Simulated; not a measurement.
# Simulated STM of Ag(111)-(2x2)-Tl surface alloy, part 2 of 3

What would an STM show on Ag(111)-(2x2)-Tl surface alloy at several biases?

Plane-wave DFT, PBE, built-in PAW (the session's first sound run).

So far, work function, upper face (eV): step 2 (relaxing the slab) 4.04.

## 3. Images and spectra

This step: plane-wave DFT, PBE, built-in PAW; Tersoff-Hamann images.

In the Tersoff-Hamann model the current follows the density of the states between the Fermi level and the bias, at the tip's place. That density is a faint tail, so the mesh is dense, empty bands are added and converged tightly, and narrow windows give the spectrum.

File input.yaml:

```yaml
crystal:
  lattice:
    - [5.7841334701, 0.0, 0.0]
    - [2.8920667351, 5.009206524, 0.0]
    - [0.0, 0.0, 24.384087803]
  atoms:
    - { symbol: Ag, position: [0.0, 0.0, 0.3485879836] }
    - { symbol: Ag, position: [0.0, 0.5, 0.3485879836] }
    - { symbol: Ag, position: [0.5, 0.0, 0.3485879836] }
    - { symbol: Ag, position: [0.5, 0.5, 0.3485879836] }
    - { symbol: Ag, position: [0.1666666667, 0.1666666667, 0.4454282928] }
    - { symbol: Ag, position: [0.1666666667, 0.6666666667, 0.4454282928] }
    - { symbol: Ag, position: [0.6666666667, 0.1666666667, 0.4454282928] }
    - { symbol: Ag, position: [0.6666666667, 0.6666666667, 0.4454282928] }
    - { symbol: Ag, position: [0.334513601, 0.334513601, 0.5438896128] }
    - { symbol: Ag, position: [0.334513601, 0.830972798, 0.5438896128] }
    - { symbol: Ag, position: [0.830972798, 0.334513601, 0.5438896128] }
    - { symbol: Ag, position: [0.8333333333, 0.8333333333, 0.5438181815] }
    - { symbol: Ag, position: [1.2878e-06, 1.2878e-06, 0.6415798152] }
    - { symbol: Ag, position: [1.2878e-06, 0.4999974244, 0.6415798152] }
    - { symbol: Ag, position: [0.4999974244, 1.2878e-06, 0.6415798152] }
    - { symbol: Tl, position: [0.5, 0.5, 0.6746627902] }
kpoints:
  mp_grid: { grid: [12, 12, 1] }
hamiltonian:
  xc: pbe
scf:
  occupations: { method: fermi_dirac, width: 0.05 }
  convergence: { dr2_threshold: 1.0e-09 }
  n_extra_bands: 31
efield:
  axis: 3
  dipole_correction: true
  ramp_position: 0.97
  ramp_width: 0.06
output:
  band_densities:
    - { e_range: [-0.3, 0] }
    - { e_range: [-1.0, 0] }
    - { e_range: [-2.0, 0] }
    - { e_range: [0, 0.3] }
    - { e_range: [0, 1.0] }
    - { e_range: [0, 2.0] }
    - { e_range: [-2.0, -1.8] }
    - { e_range: [-1.8, -1.6] }
    - { e_range: [-1.6, -1.4] }
    - { e_range: [-1.4, -1.2] }
    - { e_range: [-1.2, -1.0] }
    - { e_range: [-1.0, -0.8] }
    - { e_range: [-0.8, -0.6] }
    - { e_range: [-0.6, -0.4] }
    - { e_range: [-0.4, -0.2] }
    - { e_range: [-0.2, 0.0] }
    - { e_range: [0.0, 0.2] }
    - { e_range: [0.2, 0.4] }
    - { e_range: [0.4, 0.6] }
    - { e_range: [0.6, 0.8] }
    - { e_range: [0.8, 1.0] }
    - { e_range: [1.0, 1.2] }
    - { e_range: [1.2, 1.4] }
    - { e_range: [1.4, 1.6] }
    - { e_range: [1.6, 1.8] }
    - { e_range: [1.8, 2.0] }
  band_residual_tolerance: 0.0001
  dos: { projected: true, e_range: [-5, 4] }
  write_potential: true
  write_density: true
  volumetric_format: npy
```

Started as:

```
> dft run input.yaml --threads 4 --pin off --max-ram 12288MiB --backend cpu --events-out ev --progress --plain --runs-dir out
```

Numbers of over 12 decimals in the logs are rounded to 6 here.

The program printed:

```text
[...]
Crystal: 16 atoms, lattice volume = 706.503 Å³
Basis set: ecut = 420 eV, 13821 PW (Γ)
Bands: 180, of which v1, the nominal top of the filled ones, is band 149 counted from 1 (148 counted from 0)
Symmetry: 6 space group operations
[...]
k-points: 19 of 144 (time reversal used)
[...]
SCF iter   1: F=—  HF=-125299.984259 eV  |F-HF|=—  |Δ(HF+E_count)|=         —  Δρ=9.51e-4  dr2=7.00e-2  ethr=1.77e-3  p=0.076 e·Å  D=1.95e-2 V/Å  ΔV_dip=-0.47 eV  dr2_dipole=3.93e-2  V_vac-E_F(+/−)=3.91/4.39 eV  ⟨swp⟩=6.4  Hψ=13339  notcnv=0  defer=264
[...]
SCF iter  10: F=-125300.001888 eV  HF=-125300.001888 eV  |F-HF|=3.78e-10  |Δ(HF+E_count)|=  9.60e-10  Δρ=2.06e-7  dr2=3.69e-10  ethr=1.00e-12  p=0.066 e·Å  D=1.68e-2 V/Å  ΔV_dip=-0.41 eV  dr2_dipole=9.40e-12  V_vac-E_F(+/−)=4.04/4.45 eV  ⟨swp⟩=19.7  Hψ=15854  notcnv=0
SCF 1 converged in 10 iterations: F = -125300.001888 eV  dr2 = 3.69e-10
[...]
SCF converged after 10 iterations
Free energy (F): -125300.001888 eV
[...]
Internal energy: -125299.961710 eV  (E = F + TS)
E sigma→0 (E₀):  -125299.981799 eV
Entropy (-TS):   -0.040178 eV (-2.511 meV/atom)
Fermi energy:    4.205074 eV
Dipole field:    D = 0.016811 V/Å  (p = 0.065638 e·Å, saw-weighted, corrected)
Work function:   Φ+ = 4.0356 eV   Φ− = 4.4455 eV
[...]
--- Band table (eV; the first three rows and the last of 19) ---
  k-point 0: bands = [... 145 lower, 4.0091, 4.0091, 4.2774, 4.6672, 4.6672, 5.0200, 5.2631, 5.2720, ... 27 higher]
  k-point 1: bands = [... 145 lower, 3.8902, 3.9804, 4.1271, 4.2627, 4.5777, 4.7447, 5.1966, 5.2976, ... 27 higher]
  k-point 2: bands = [... 145 lower, 3.3177, 3.8864, 3.9160, 4.2442, 4.4429, 4.4709, 4.8022, 5.3993, ... 27 higher]
  k-point 18: bands = [... 145 lower, 1.5829, 2.4604, 3.0149, 3.0552, 4.4879, 5.0565, 5.0896, 6.4230, ... 27 higher]
--- Band densities, each state counted as filled ---
  window                                       electrons  max residual (eV)  cut levels
  e_range: [-0.3, 0]                            1.236111             2.6e-6           0
  e_range: [-1, 0]                              4.416667             2.6e-6           0
  e_range: [-2, 0]                              8.208333             2.6e-6           0
  e_range: [0, 0.3]                             1.625000             1.9e-5           0
  e_range: [0, 1]                               5.180556             4.5e-5           0
  e_range: [0, 2]                              10.319444             4.5e-5           0
  e_range: [-2, -1.8]                           0.750000             8.5e-7           0
  e_range: [-1.8, -1.6]                         0.486111             8.2e-7           0
  e_range: [-1.6, -1.4]                         1.000000             7.7e-7           0
  e_range: [-1.4, -1.2]                         0.750000             7.6e-7           0
  e_range: [-1.2, -1]                           0.805556             7.5e-7           0
  e_range: [-1, -0.8]                           0.791667             1.9e-6           0
  e_range: [-0.8, -0.6]                         0.666667             7.2e-7           0
  e_range: [-0.6, -0.4]                         1.125000             2.1e-6           0
  e_range: [-0.4, -0.2]                         1.180556             1.9e-6           0
  e_range: [-0.2, 0]                            0.652778             2.6e-6           0
  e_range: [0, 0.2]                             1.222222             1.8e-5           0
  e_range: [0.2, 0.4]                           1.027778             2.3e-5           0
  e_range: [0.4, 0.6]                           1.194444             1.8e-5           0
  e_range: [0.6, 0.8]                           1.000000             4.5e-5           0
  e_range: [0.8, 1]                             0.736111             4.0e-5           0
  e_range: [1, 1.2]                             1.125000             3.2e-5           0
  e_range: [1.2, 1.4]                           1.458333             3.5e-5           0
  e_range: [1.4, 1.6]                           0.500000             2.4e-5           0
  e_range: [1.6, 1.8]                           1.416667             2.4e-5           0
  e_range: [1.8, 2]                             0.638889             1.3e-5           0
```

Wall time 78 s (4 threads of Intel Xeon Platinum 8375C at 2.90GHz (Ice Lake), shared host); peak memory 4.1 GiB; 5 min of CPU time.

This step gave:

```
energy at zero smearing        : -125299.9818 eV
work function, upper face      : 4.036 eV
work function, lower face      : 4.445 eV
dipole along the normal        : 0.06564 e·Å
decay constant at -0.3 V       : 1.134 Å⁻¹
decay constant at -1 V         : 1.151 Å⁻¹
decay constant at -2 V         : 1.175 Å⁻¹
decay constant at +0.3 V       : 1.089 Å⁻¹
decay constant at +1 V         : 1.038 Å⁻¹
decay constant at +2 V         : 0.9619 Å⁻¹
step between the vacuum levels : -0.4099 eV
```

Tip height over the top atom over a1 and a2. Constant current at the density 9.500e-05 e/Å^3, sample bias +1 V.

Ten even steps from '0' (3.22 Å) to '9' (3.83 Å):
```
11222222221110000001
12233333332210000000
12334444443321000000
12345566655432100000
12345667766543210000
12346678887664321000
12346788888876432100
12346788999887643211
12345688999988654321
11235678999998765321
11234568899998865432
11123467889998876432
11112346788888876432
10001234667888766432
10000123456677665432
10000012345566655432
10000001233444444332
11000001122333333322
11100001111222222221
11111111111111111111
```
Columns: a1 from 0 to 0.95; rows upwards: a2 from 0 to 0.95.

Tip height over the top atom over a1 and a2. Constant current at the density 2.825e-04 e/Å^3, sample bias +2 V.

Ten even steps from '_' (3.19 Å) to '@' (3.87 Å):
```
......::::::::::::..........________....
....::::----------::::......__________..
..::::--============--::::..____________
..::--==++++******++++==--::..__________
..::--==++****####****++==--::..________
..::--==****##%%%%%%##****==--::..______
..::--==**##%%%%%%%%%%%%##**==--::......
..::--==**##%%%%@@@@@@%%%%##**==--::....
....::==++**%%%%@@@@@@@@%%%%**++==::....
....::--++**##%%@@@@@@@@@@%%##**++--::..
......::==++**%%%%@@@@@@@@%%%%**++==::..
......::--==**##%%%%@@@@@@%%%%##**==--::
..____..::--==**##%%%%%%%%%%%%##**==--::
..______..::--==****##%%%%%%##****==--::
..________..::--==++****####****++==--::
..__________..::--==++++******++++==--::
..____________..::::--============--::::
..______________....::::----------::::..
....____________........::::::::::::....
........................................
```
Columns: a1 from 0 to 0.95; rows upwards: a2 from 0 to 0.95.

Tip height over the top atom over a1 and a2. Constant current at the density 1.564e-05 e/Å^3, sample bias -0.3 V.

Values in Å, 12 rows by 16 columns, each cell a mean:
```
3.38 3.40 3.42 3.43 3.44 3.44 3.43 3.42 3.40 3.38 3.36 3.35 3.34 3.34 3.35 3.36
3.38 3.42 3.46 3.49 3.51 3.52 3.51 3.50 3.47 3.43 3.39 3.36 3.33 3.32 3.33 3.35
3.39 3.43 3.48 3.53 3.57 3.59 3.60 3.58 3.55 3.51 3.46 3.41 3.36 3.33 3.33 3.34
3.39 3.44 3.50 3.56 3.61 3.65 3.67 3.67 3.64 3.61 3.56 3.50 3.43 3.38 3.35 3.35
3.38 3.43 3.49 3.55 3.62 3.67 3.70 3.71 3.70 3.67 3.63 3.57 3.50 3.44 3.39 3.37
3.38 3.41 3.46 3.52 3.60 3.66 3.70 3.73 3.73 3.72 3.68 3.63 3.56 3.49 3.43 3.39
3.38 3.38 3.42 3.47 3.54 3.61 3.66 3.70 3.72 3.72 3.70 3.66 3.60 3.53 3.47 3.41
3.38 3.36 3.38 3.41 3.48 3.54 3.60 3.64 3.68 3.69 3.68 3.65 3.60 3.55 3.49 3.43
3.38 3.35 3.34 3.36 3.41 3.46 3.51 3.56 3.61 3.63 3.63 3.62 3.58 3.54 3.49 3.43
3.38 3.35 3.33 3.33 3.35 3.39 3.43 3.47 3.51 3.53 3.54 3.54 3.53 3.50 3.46 3.42
3.38 3.36 3.34 3.34 3.34 3.36 3.38 3.40 3.43 3.45 3.46 3.47 3.46 3.45 3.43 3.41
3.38 3.38 3.37 3.37 3.37 3.37 3.38 3.38 3.39 3.39 3.39 3.39 3.39 3.39 3.39 3.39
```
Columns: a1 from 0 to 0.95; rows upwards: a2 from 0 to 0.95.

Tip height over the top atom over a1 and a2. Constant current at the density 6.295e-05 e/Å^3, sample bias -2 V.

Values in Å, 12 rows by 16 columns, each cell a mean:
```
3.40 3.41 3.43 3.44 3.44 3.44 3.44 3.43 3.41 3.40 3.39 3.38 3.38 3.38 3.38 3.39
3.41 3.43 3.46 3.48 3.50 3.51 3.50 3.49 3.46 3.44 3.41 3.39 3.37 3.36 3.37 3.38
3.41 3.44 3.48 3.52 3.56 3.58 3.58 3.57 3.54 3.50 3.46 3.43 3.39 3.37 3.37 3.38
3.41 3.44 3.49 3.54 3.60 3.63 3.65 3.65 3.63 3.59 3.55 3.49 3.44 3.40 3.38 3.38
3.40 3.44 3.48 3.54 3.61 3.65 3.68 3.70 3.69 3.66 3.62 3.56 3.49 3.44 3.41 3.39
3.40 3.42 3.46 3.51 3.59 3.64 3.69 3.71 3.72 3.70 3.67 3.61 3.54 3.49 3.44 3.41
3.40 3.40 3.42 3.47 3.53 3.59 3.65 3.69 3.71 3.71 3.69 3.65 3.58 3.52 3.47 3.42
3.39 3.38 3.39 3.42 3.47 3.53 3.58 3.63 3.66 3.67 3.66 3.64 3.59 3.53 3.48 3.43
3.39 3.37 3.37 3.38 3.42 3.46 3.50 3.55 3.59 3.61 3.62 3.60 3.57 3.53 3.48 3.43
3.39 3.37 3.36 3.36 3.38 3.40 3.43 3.46 3.50 3.52 3.54 3.54 3.52 3.49 3.46 3.43
3.39 3.38 3.37 3.36 3.37 3.38 3.39 3.41 3.44 3.45 3.46 3.47 3.46 3.45 3.44 3.42
3.40 3.39 3.39 3.39 3.39 3.39 3.39 3.40 3.40 3.41 3.41 3.41 3.41 3.41 3.41 3.40
```
Columns: a1 from 0 to 0.95; rows upwards: a2 from 0 to 0.95.

Density over a1 and a2. Constant height 3.5 Å over the top atom, sample bias -2 V.

Values in units of 1e-4 e/Å³, 12 rows by 16 columns, each cell a mean:
```
0.5 0.5 0.5 0.5 0.6 0.6 0.5 0.5 0.5 0.5 0.5 0.5 0.5 0.5 0.5 0.5
0.5 0.5 0.6 0.6 0.6 0.6 0.6 0.6 0.6 0.5 0.5 0.5 0.5 0.5 0.5 0.5
0.5 0.6 0.6 0.7 0.7 0.8 0.8 0.7 0.7 0.6 0.6 0.5 0.5 0.5 0.5 0.5
0.5 0.6 0.6 0.7 0.8 0.9 0.9 0.9 0.9 0.8 0.7 0.6 0.5 0.5 0.5 0.5
0.5 0.5 0.6 0.7 0.8 0.9 1.0 1.0 1.0 0.9 0.8 0.7 0.6 0.6 0.5 0.5
0.5 0.5 0.6 0.7 0.8 0.9 1.0 1.1 1.1 1.1 1.0 0.8 0.7 0.6 0.5 0.5
0.5 0.5 0.5 0.6 0.7 0.8 0.9 1.0 1.1 1.1 1.0 0.9 0.8 0.7 0.6 0.5
0.5 0.5 0.5 0.5 0.6 0.7 0.8 0.9 0.9 1.0 0.9 0.9 0.8 0.7 0.6 0.5
0.5 0.5 0.5 0.5 0.5 0.6 0.6 0.7 0.8 0.8 0.8 0.8 0.7 0.7 0.6 0.5
0.5 0.5 0.5 0.5 0.5 0.5 0.5 0.6 0.6 0.7 0.7 0.7 0.7 0.6 0.6 0.5
0.5 0.5 0.5 0.5 0.5 0.5 0.5 0.5 0.5 0.6 0.6 0.6 0.6 0.6 0.5 0.5
0.5 0.5 0.5 0.5 0.5 0.5 0.5 0.5 0.5 0.5 0.5 0.5 0.5 0.5 0.5 0.5
```
Columns: a1 from 0 to 0.95; rows upwards: a2 from 0 to 0.95.

Local density of states 4 A over the top atom against energy, zero at the Fermi level; values in e/(Å³ eV):

```
energy (eV)  mean over the cell  over Tl (atom 16)  over Ag (atom 13)
      -1.90              1.6e-6             2.8e-6             1.3e-6
      -1.70              2.7e-6             4.2e-6             2.3e-6
      -1.50              4.0e-6             9.6e-6             2.7e-6
      -1.30              5.2e-6             7.4e-6             4.7e-6
      -1.10              9.1e-6             1.5e-5             7.3e-6
      -0.90              1.1e-5             2.1e-5             8.1e-6
      -0.70              1.1e-5             1.0e-5             1.1e-5
      -0.50              2.0e-5             2.1e-5             2.0e-5
      -0.30              2.1e-5             5.2e-5             1.2e-5
      -0.10              1.2e-5             1.2e-5             1.2e-5
       0.10              2.6e-5             5.5e-5             1.7e-5
       0.30              3.3e-5             4.5e-5             2.9e-5
       0.50              2.5e-5             4.5e-5             2.0e-5
       0.70              3.8e-5             6.3e-5             3.1e-5
       0.90              4.6e-5             1.1e-4             2.7e-5
       1.10              4.4e-5             9.0e-5             2.9e-5
       1.30              9.2e-5             1.2e-4             8.2e-5
       1.50              1.9e-5             1.9e-5             1.9e-5
       1.70              1.8e-4             4.2e-4             1.1e-4
       1.90              3.9e-5             8.7e-5             2.5e-5
```

States from -2 to 0 eV. Planar mean of the window's density against height over the top atom:

```csv
height over the top atom (Å),planar mean of the window's density (e/Å³)
1.50,0.00537
1.75,0.00322
2.00,0.00188
2.25,0.00109
2.50,6.2e-4
2.75,3.5e-4
3.00,2.0e-4
3.25,1.1e-4
3.50,6.3e-5
3.75,3.5e-5
4.00,2.0e-5
4.25,1.1e-5
4.50,6.0e-6
4.75,3.3e-6
5.00,1.8e-6
5.25,1.0e-6
5.50,5.6e-7
5.75,3.1e-7
6.00,1.7e-7
6.25,9.4e-8
6.50,5.1e-8
```

Projected DOS per atom over height of the atomic layer and energy from the Fermi level. Layers: Ag4 Ag4 Ag4 Ag3 Tl from below.

Values in states/eV, 22 rows by 5 columns, each cell a mean:
```
0.05 0.08 0.15 0.23 0.42
0.05 0.07 0.08 0.13 0.56
0.08 0.10 0.11 0.13 1.25
0.07 0.10 0.09 0.11 0.49
0.15 0.15 0.15 0.14 0.65
0.13 0.15 0.12 0.10 0.69
0.20 0.21 0.20 0.16 0.88
0.19 0.18 0.16 0.12 0.80
0.22 0.18 0.21 0.14 0.89
0.25 0.21 0.19 0.18 0.88
0.26 0.23 0.23 0.19 0.98
0.23 0.20 0.18 0.18 0.63
0.24 0.20 0.22 0.20 0.50
0.24 0.20 0.20 0.22 0.43
0.21 0.20 0.20 0.20 0.39
0.28 0.24 0.27 0.26 0.49
1.07 0.85 0.83 0.41 0.20
3.93 3.97 3.58 2.33 0.37
4.08 2.63 3.39 4.00 0.41
3.71 2.20 2.98 4.37 0.41
3.92 3.45 3.32 4.43 0.41
2.71 3.15 2.97 3.19 0.28
```
Columns: height of the atomic layer (Å) from 8.5 to 16.5 (not evenly spaced); rows upwards: energy from the Fermi level (eV) from -4.97 to 3.92.

Band density in the ca plane at fractional y = 0.500, with atoms of Ag and Tl within 0.2 Å of it.

Ten steps, logarithmic in the rise over the least value, from '0' (0.00 × 1e-2 Å⁻³) to '9' (2.62 × 1e-2 Å⁻³), each cell a mean:
```
79854445555555555446897665432100000000000000
56654455555555555555666665432100000000000000
55554455555555555555566665432100000000000000
66554555555555555666667766543110000000000000
65554455555555556656666776643210000000000000
67654455555555556555555666654210000000000000
79864455555555555555426766654210000000000000
79974455555555555555427765654210000000000000
68754455555555556555545666654210000000000000
66544455555555556655666667653210000000000000
66554555555555555666667776543210000000000000
65554555555555555556666666532100000000000000
56554455555555555555556665432100000000000000
68754445555555555545787665432100000000000000
79864445555555555446998665431100000000000000
```
Columns run along c (16.0 Å, from fractional 0.33 to 0.99 of the cell), rows up along a (5.8 Å). Atoms in or near the plane, at fractional coordinates: Ag at (0.35, 0.00), Ag at (0.35, 0.50), Ag at (0.64, 0.00), Tl at (0.67, 0.50).

Band density in the ca plane at fractional y = 0.500, with atoms of Ag and Tl within 0.2 Å of it.

Ten steps, logarithmic in the rise over the least value, from '0' (0.00 Å⁻³) to '9' (0.10 Å⁻³), each cell a mean:
```
79864445555555555446897665421100000000000000
66654455555555555555666665421100000000000000
55554455555555555555556665432100000000000000
55554555555555555555566665432100000000000000
65554555555555555555566666543110000000000000
56644455555555555555555566653210000000000000
69864455555445555555436655653210000000000000
79874455555445555555436655654210000000000000
68754455555445555555445656653210000000000000
56544455555555555555555666643210000000000000
55554555555555555555566666542100000000000000
55554455555555555555566665432100000000000000
55554455555555555555556665432100000000000000
68754445555555555545786665421100000000000000
79864445555555555446997665421100000000000000
```
Columns run along c (16.0 Å, from fractional 0.33 to 0.99 of the cell), rows up along a (5.8 Å). Atoms in or near the plane, at fractional coordinates: Ag at (0.35, 0.00), Ag at (0.35, 0.50), Ag at (0.64, 0.00), Tl at (0.67, 0.50).

Band density in the ca plane at fractional y = 0.500, with atoms of Ag and Tl within 0.2 Å of it.

Ten steps, logarithmic in the rise over the least value, from '0' (0.00 Å⁻³) to '9' (0.20 Å⁻³), each cell a mean:
```
79864444554445554446897665321000000000000000
56644445555555555445666654321000000000000000
55544455555555555555555554321100000000000000
55544455555555665555555655432100000000000000
55544455555555555554555666542100000000000000
56644445554455555554444556543110000000000000
69864445544445555544335545653210000000000000
79864445544445555544335545653210000000000000
68754445554445555544435556643210000000000000
55544455555455555554455566542100000000000000
55544455555555655555555665432100000000000000
55544455555555655555555555431100000000000000
55544455555555555555555654321000000000000000
68754445555455555446777654321000000000000000
79874444554445554447997665321000000000000000
```
Columns run along c (16.0 Å, from fractional 0.33 to 0.99 of the cell), rows up along a (5.8 Å). Atoms in or near the plane, at fractional coordinates: Ag at (0.35, 0.00), Ag at (0.35, 0.50), Ag at (0.64, 0.00), Tl at (0.67, 0.50).

By hand: a state at energy E under a flat barrier decays with κ = 0.512 √(barrier in eV) Å⁻¹. For the window at +0.3 V the mean barrier is 4.04 − (+0.15) = 3.89 eV, so κ = 1.01 Å⁻¹ for states at the zone centre; the fit gives 1.09 Å⁻¹. It is larger, as for states with momentum along the surface, which decay faster.

Over the biases and setpoints the corrugation runs from 0.36 to 0.68 Å.

(Continued in part 3 of 3.)

[Logs are printed without paths, hosts, clocks, repeated set-up lines and the standing remarks that a program may print on its own settings, such as how far it seeks lower states.]

[Hosts, paths, dates, database ids (printed as entryN), source tags and the programs' standing remarks are cut or masked in the printed files.]
